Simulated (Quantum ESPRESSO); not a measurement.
**Collinear magnetic orders of MoSe2 with Quantum ESPRESSO**

Aim: find out which collinear order of MoSe2 costs least.

Program: Quantum ESPRESSO 7.5. Level of theory: PBE with U = 2 eV on Mo d (ortho-atomic projectors); plane waves with GBRV 1.5 PBE potentials, no spin-orbit coupling. Results are calculated unless marked as measured.

The database entry behind the starting cell has ideal inner coordinates that were not refined, so it need not match the best structure at ambient conditions.

## 1. The structure

It takes space group P6_3/mmc (No. 194, hexagonal). The conventional cell has a = 3.288 Å, b = 3.288 Å, c = 12.900 Å, α = 90.00°, β = 90.00°, γ = 120.00°. Nearest to Mo lie 6 Se at 2.49 Å. Nearest to Se lie 3 Mo at 2.49 Å. Farther neighbours and most contacts between anions are not listed.

Structure file:

```cif
data_structure
_symmetry_space_group_name_H-M 'P6_3/mmc'
_symmetry_Int_Tables_number 194
_cell_length_a 3.2880
_cell_length_b 3.2880
_cell_length_c 12.9000
_cell_angle_alpha 90.000
_cell_angle_beta 90.000
_cell_angle_gamma 120.000
_cell_volume 120.78
loop_
_atom_site_label
_atom_site_type_symbol
_atom_site_symmetry_multiplicity
_atom_site_Wyckoff_symbol
_atom_site_fract_x
_atom_site_fract_y
_atom_site_fract_z
_atom_site_occupancy
Mo1 Mo 2 c 0.33333 0.66667 0.25000 1
Se1 Se 4 f 0.33333 0.66667 0.62500 1
```

The cell comes from the Crystallography Open Database.

## 2. Run 1 (ferro ++)

The signs are those of the starting moments on the seeded atoms, the atoms that are given a moment.

The input, pw.in:

```
&CONTROL
  calculation = 'scf'
  prefix = 'pwscf'
  outdir = './tmp'
  pseudo_dir = './pseudo'
  disk_io = 'nowf'
/
&SYSTEM
  ibrav = 0
  celldm(1) = 8
  nat = 6
  ntyp = 2
  ecutwfc = 40
  ecutrho = 280
  nbnd = 38
  occupations = 'smearing'
  smearing = 'fd'
  degauss = 0.00367493
  nspin = 2
  starting_magnetization(1) = 0.1429
  starting_magnetization(2) = 0
/
&ELECTRONS
  conv_thr = 1.2d-08
  electron_maxstep = 150
  mixing_beta = 0.3
/
ATOMIC_SPECIES
Mo     95.9500 mo_pbe_v1.uspp.F.UPF
Se     78.9710 se_pbe_v1.uspp.F.UPF
CELL_PARAMETERS alat
   0.7766774372212    0.0000000000000    0.0000000000000
  -0.3883387186106    0.6726223911695    0.0000000000000
   0.0000000000000    0.0000000000000    3.0471833759591
ATOMIC_POSITIONS crystal
Mo      0.3333333333    0.6666666667    0.2500000000
Mo      0.6666666667    0.3333333333    0.7500000000
Se      0.3333333333    0.6666666667    0.6250000000
Se      0.6666666667    0.3333333333    0.1250000000
Se      0.3333333333    0.6666666667    0.8750000000
Se      0.6666666667    0.3333333333    0.3750000000
K_POINTS automatic
8 8 2 0 0 0
HUBBARD {ortho-atomic}
U Mo-4d 2.0000
```

Started as:

```
> OMP_NUM_THREADS=1 mpirun -n 4 pw.x -nk 4 -in pw.in > pw.out
```

What it wrote:

```text
Program PWSCF v.7.5 starts

     Message from routine setup:
     using ibrav=0 with symmetry is DISCOURAGED, use correct ibrav instead

     K-points division:     npool     =       4
     Subspace diagonalization in iterative solution of the eigenvalue problem:

     G-vector sticks info
     --------------------
     sticks:   dense  smooth     PW     G-vecs:    dense   smooth      PW
     Sum         745     433    121                64533    28035    4615

     Using Slab Decomposition

     bravais-lattice index     =            0
     lattice parameter (alat)  =       8.0000  a.u.
     unit-cell volume          =     815.0431 (a.u.)^3
     number of atoms/cell      =            6
     number of atomic types    =            2
     number of electrons       =        52.00
     number of Kohn-Sham states=           38
     kinetic-energy cutoff     =      40.0000  Ry
     charge density cutoff     =     280.0000  Ry
     scf convergence threshold =      1.2E-08
     mixing beta               =       0.3000
     number of iterations used =            8  plain     mixing
     Exchange-correlation= SLA  PW   PBE  PBE
                           (   1   4   3   4   0   0   0)
     Hubbard projectors: ortho-atomic
     Hubbard parameters of DFT+U (Dudarev formulation) in eV:
     U(Mo-4d) =  2.0000

     Internal variables: lda_plus_u =T, lda_plus_u_kind = 0

     Internal variables: orbital_resolved =F, hub_pot_fix =F, apply_U = F

     celldm(1)=   8.000000  celldm(2)=   0.000000  celldm(3)=   0.000000
     celldm(4)=   0.000000  celldm(5)=   0.000000  celldm(6)=   0.000000

     crystal axes: (cart. coord. in units of alat)
               a(1) = (   0.776677   0.000000   0.000000 )
               a(2) = (  -0.388339   0.672622   0.000000 )
               a(3) = (   0.000000   0.000000   3.047183 )

     reciprocal axes: (cart. coord. in units 2 pi/alat)
               b(1) = (  1.287536  0.743359 -0.000000 )
               b(2) = (  0.000000  1.486718  0.000000 )
               b(3) = (  0.000000 -0.000000  0.328172 )

     PseudoPot. # 1 for Mo read from file:
     mo_pbe_v1.uspp.F.UPF
     Pseudo is Ultrasoft + core correction, Zval = 14.0
     Generated by new atomic code, or converted to UPF format
     Using radial grid of  889 points,  6 beta functions with:
                l(1) =   0
                l(2) =   0
                l(3) =   1
                l(4) =   1
                l(5) =   2
                l(6) =   2
     Q(r) pseudized with  6 coefficients,  rinner =    1.000   1.000   1.000
                                                       1.000   1.000

     PseudoPot. # 2 for Se read from file:
     se_pbe_v1.uspp.F.UPF
     Pseudo is Ultrasoft + core correction, Zval =  6.0
     Generated by new atomic code, or converted to UPF format
     Using radial grid of  877 points,  6 beta functions with:
                l(1) =   0
                l(2) =   0
                l(3) =   1
                l(4) =   1
                l(5) =   2
                l(6) =   2
     Q(r) pseudized with  8 coefficients,  rinner =    1.300   1.300   1.300
                                                       1.300   1.300

     atomic species   valence    mass     pseudopotential
     Mo               14.00    95.95000     Mo( 1.00)
     Se                6.00    78.97100     Se( 1.00)

     Starting magnetic structure
     atomic species   magnetization
     Mo              0.143
     Se              0.000

     24 Sym. Ops., with inversion, found (12 have fractional translation)

   Cartesian axes

     site n.     atom                  positions (alat units)
         1        Mo     tau(   1) = (  -0.0000000   0.4484149   0.7617958  )
         2        Mo     tau(   2) = (   0.3883387   0.2242075   2.2853875  )
         3        Se     tau(   3) = (  -0.0000000   0.4484149   1.9044896  )
         4        Se     tau(   4) = (   0.3883387   0.2242075   0.3808979  )
         5        Se     tau(   5) = (  -0.0000000   0.4484149   2.6662855  )
         6        Se     tau(   6) = (   0.3883387   0.2242075   1.1426938  )

     number of k points=    20  Fermi-Dirac smearing, width (Ry)=  0.0037
                       cart. coord. in units 2pi/alat
        k(    1) = (   0.0000000   0.0000000   0.0000000), wk =   0.0078125
        k(    2) = (   0.0000000   0.0000000  -0.1640860), wk =   0.0078125
        k(    3) = (   0.0000000   0.1858398   0.0000000), wk =   0.0468750
        k(    4) = (   0.0000000   0.1858398  -0.1640860), wk =   0.0468750
        k(    5) = (   0.0000000   0.3716796   0.0000000), wk =   0.0468750
        [... 15 further k-points ...]

     Dense  grid:    64533 G-vectors     FFT dimensions: (  36,  36, 144)

     Smooth grid:    28035 G-vectors     FFT dimensions: (  25,  25, 100)

     Generating pointlists ...
     new r_m :   0.2427 (alat units)  1.9416 (a.u.) for type    1
     new r_m :   0.2427 (alat units)  1.9416 (a.u.) for type    2

     Initial potential from superposition of free atoms

     starting charge      51.9976, renormalised to      52.0000

     STARTING HUBBARD OCCUPATIONS:

     =================== HUBBARD OCCUPATIONS ===================
     ------------------------ ATOM    1 ------------------------
     Tr[ns(  1)] (up, down, total) =   4.00000  0.00000  4.00000
     Atomic magnetic moment for atom   1 =   4.00000
     [... lines left out ...]
     ------------------------ ATOM    2 ------------------------
     Tr[ns(  2)] (up, down, total) =   4.00000  0.00000  4.00000
     Atomic magnetic moment for atom   2 =   4.00000
     [... lines left out ...]
     Number of occupied Hubbard levels =    8.0000

     Atomic wfc used for Hubbard projectors are orthogonalized

     Starting wfcs are   42 randomized atomic wfcs

     Self-consistent Calculation

     iteration #  1     ecut=    40.00 Ry     beta= 0.30
     Davidson diagonalization with overlap
     ethr =  1.00E-02,  avg # of iterations =  4.2

     =================== HUBBARD OCCUPATIONS ===================
     ------------------------ ATOM    1 ------------------------
     Tr[ns(  1)] (up, down, total) =   3.22893  2.19383  5.42277
     Atomic magnetic moment for atom   1 =   1.03510
     [... lines left out ...]
     ------------------------ ATOM    2 ------------------------
     Tr[ns(  2)] (up, down, total) =   3.22893  2.19383  5.42277
     Atomic magnetic moment for atom   2 =   1.03510
     [... lines left out ...]
     Number of occupied Hubbard levels =   10.8455

     Threshold (ethr) on eigenvalues was too large:
     Diagonalizing with lowered threshold

     Davidson diagonalization with overlap
     ethr =  7.25E-04,  avg # of iterations =  1.4

     total energy              =    -452.84279331 Ry
     estimated scf accuracy    <       0.39012093 Ry

     total magnetization       =     0.67 Bohr mag/cell
     absolute magnetization    =     3.12 Bohr mag/cell

     iteration #  2     ecut=    40.00 Ry     beta= 0.30
     Davidson diagonalization with overlap
     ethr =  7.50E-04,  avg # of iterations =  2.9

     total energy              =    -452.93746192 Ry
     estimated scf accuracy    <       0.25220549 Ry

     total magnetization       =     0.01 Bohr mag/cell
     absolute magnetization    =     1.44 Bohr mag/cell

     iteration #  3     ecut=    40.00 Ry     beta= 0.30
     Davidson diagonalization with overlap
     ethr =  4.85E-04,  avg # of iterations =  1.3

     total energy              =    -452.98468220 Ry
     estimated scf accuracy    <       0.04664859 Ry

     total magnetization       =     0.02 Bohr mag/cell
     absolute magnetization    =     1.43 Bohr mag/cell

     [... further iterations left out ...]

     iteration # 10     ecut=    40.00 Ry     beta= 0.30
     Davidson diagonalization with overlap
     ethr =  2.68E-09,  avg # of iterations =  4.2

     total energy              =    -453.00541181 Ry
     estimated scf accuracy    <       0.00000058 Ry

     total magnetization       =    -0.00 Bohr mag/cell
     absolute magnetization    =     0.00 Bohr mag/cell

     iteration # 11     ecut=    40.00 Ry     beta= 0.30
     Davidson diagonalization with overlap
     ethr =  1.11E-09,  avg # of iterations =  2.1

     total energy              =    -453.00541220 Ry
     estimated scf accuracy    <       0.00000006 Ry

     total magnetization       =    -0.00 Bohr mag/cell
     absolute magnetization    =     0.00 Bohr mag/cell

     iteration # 12     ecut=    40.00 Ry     beta= 0.30
     Davidson diagonalization with overlap
     ethr =  1.09E-10,  avg # of iterations =  4.1

     total energy              =    -453.00541230 Ry
     estimated scf accuracy    <       0.00000002 Ry

     total magnetization       =    -0.00 Bohr mag/cell
     absolute magnetization    =     0.00 Bohr mag/cell

     iteration # 13     ecut=    40.00 Ry     beta= 0.30
     Davidson diagonalization with overlap
     ethr =  3.26E-11,  avg # of iterations =  2.9

     Magnetic moment per site  (integrated on atomic sphere of radius R)
     atom   1 (R=0.243)  charge= 11.0553  magn= -0.0001
     atom   2 (R=0.243)  charge= 11.0553  magn= -0.0001
     atom   3 (R=0.243)  charge=  3.7712  magn=  0.0000
     atom   4 (R=0.243)  charge=  3.7712  magn=  0.0000
     atom   5 (R=0.243)  charge=  3.7712  magn=  0.0000
     atom   6 (R=0.243)  charge=  3.7712  magn=  0.0000

     End of self-consistent calculation

     =================== HUBBARD OCCUPATIONS ===================
     ------------------------ ATOM    1 ------------------------
     Tr[ns(  1)] (up, down, total) =   2.56557  2.56571  5.13127
     Atomic magnetic moment for atom   1 =  -0.00014
     [... lines left out ...]
     ------------------------ ATOM    2 ------------------------
     Tr[ns(  2)] (up, down, total) =   2.56557  2.56571  5.13127
     Atomic magnetic moment for atom   2 =  -0.00014
     [... lines left out ...]
     Number of occupied Hubbard levels =   10.2625

     [... lines left out ...]
     the Fermi energy is    11.1073 ev

!    total energy              =    -453.00541239 Ry
     estimated scf accuracy    <          3.5E-09 Ry
     smearing contrib. (-TS)   =      -0.00000033 Ry
     internal energy E=F+TS    =    -453.00541206 Ry

     The total energy is F=E-TS. E is the sum of the following terms:
     one-electron contribution =    -182.26554874 Ry
     hartree contribution      =     113.73185093 Ry
     xc contribution           =    -157.90725007 Ry
     ewald contribution        =    -226.93033495 Ry
     Hubbard energy            =       0.36587077 Ry

     total magnetization       =    -0.00 Bohr mag/cell
     absolute magnetization    =     0.00 Bohr mag/cell

     convergence has been achieved in  13 iterations

=------------------------------------------------------------------------------=
   JOB DONE.
=------------------------------------------------------------------------------=
```

Wall time 22 s (4 MPI ranks of Intel Xeon 6975P-C (Granite Rapids), shared host); peak memory 0.7 GiB.

Spin moment in the atom's sphere by atom:

```tsv
atom	spin moment in the atom's sphere (μB)
Mo1	-0.0001
Mo2	-0.0001
Se3	0.0000
Se4	0.0000
Se5	0.0000
Se6	0.0000
```

This step gave:

```
smearing term TS       : 4.46e-6 eV
magnetization          : 0 μB
absolute magnetization : 0 μB
final state            : non-magnetic
```

(Part 1 of 2 ends here.)

[Logs and program files are shortened in this print: banners, set-up blocks, solver, clock and traceback lines can be left out without a mark of their own.]

[Logs are printed without paths, hosts, clocks, repeated set-up lines and the standing remarks that a program may print on its own settings, such as how far it seeks lower states.]

[Hosts, paths, dates, database ids (printed as entryN), source tags and the programs' standing remarks are cut or masked in the printed files.]

[Where a cell is said to come from a database of computed structures, the database is the Materials Project.]
